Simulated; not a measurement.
# Calculated records

CaSiS3 (model cell, started as cubic perovskite with Si in the octahedra): phonons and vibrational spectra. The structure is cubic, space group Pm-3m (No. 221). Conventional cell: a = 4.521 Å, b = 4.521 Å, c = 4.521 Å, α = 90.00°, β = 90.00°, γ = 90.00°. Nearest to Ca lie 12 S at 3.20 Å. Nearest to Si lie 6 S at 2.26 Å. Nearest to S lie 2 Si at 2.26 Å and 4 Ca at 3.20 Å. Farther neighbours and most contacts between anions are not listed. The calculation used DFT LDA, scalar-relativistic, plane waves, PAW; PAW set soft_1, with cutoff 420 eV, 8×8×8 k-mesh, 4×4×4 q-mesh, Methfessel-Paxton occupations, smearing width 0.2 eV, PAW set soft 1 in one of its runs. The space group after relaxation (within 0.01 Å) is Pm-3m and the volume per atom is 18.5 Å³. The electronic character is no gap on this mesh. The highest optical mode at the zone centre (no LO-TO term) is 362 cm⁻¹, the lowest optical zone-centre mode is -131 cm⁻¹ and the lowest mode on the q mesh (acoustic modes at Γ apart) is -182 cm⁻¹. The highest frequency on the path or at a solved wavevector is 416 cm⁻¹ and for “imaginary modes on the 4×4×4 q mesh” the answer is yes. It took 5 runs, 11 min in all on 4 threads of Arm Neoverse V1, shared host (the runs of this entry). Modes are clearly imaginary (beyond 10i cm⁻¹) at 10 of the 10 irreducible wavevectors, most at q = (-0.5, -0.5, -0.5) (181.9i cm⁻¹), so this structure is not a minimum of the energy. The optical modes at Γ span -131 to 362 cm⁻¹ (negative means imaginary). The structure was built from a prototype and need not be the compound's stable phase. The program's warnings: eigensolver not converged and vibrations at or below zero. With no gap, or one that is small against the smearing, the frequencies hang on the k mesh and the smearing, most of all near Kohn anomalies. The PAW files were made for PBE and serve the other functionals too. A phonon run warned that its eigensolver left some bands unconverged in a pass. The starting cell was built on a prototype and not taken from a measurement, so the phase need not exist. These are harmonic frequencies at zero temperature: anharmonic shifts, linewidths and thermal expansion are left out.

[Hosts, paths, dates, database ids (printed as entryN), source tags and the programs' standing remarks are cut or masked in the printed files.]
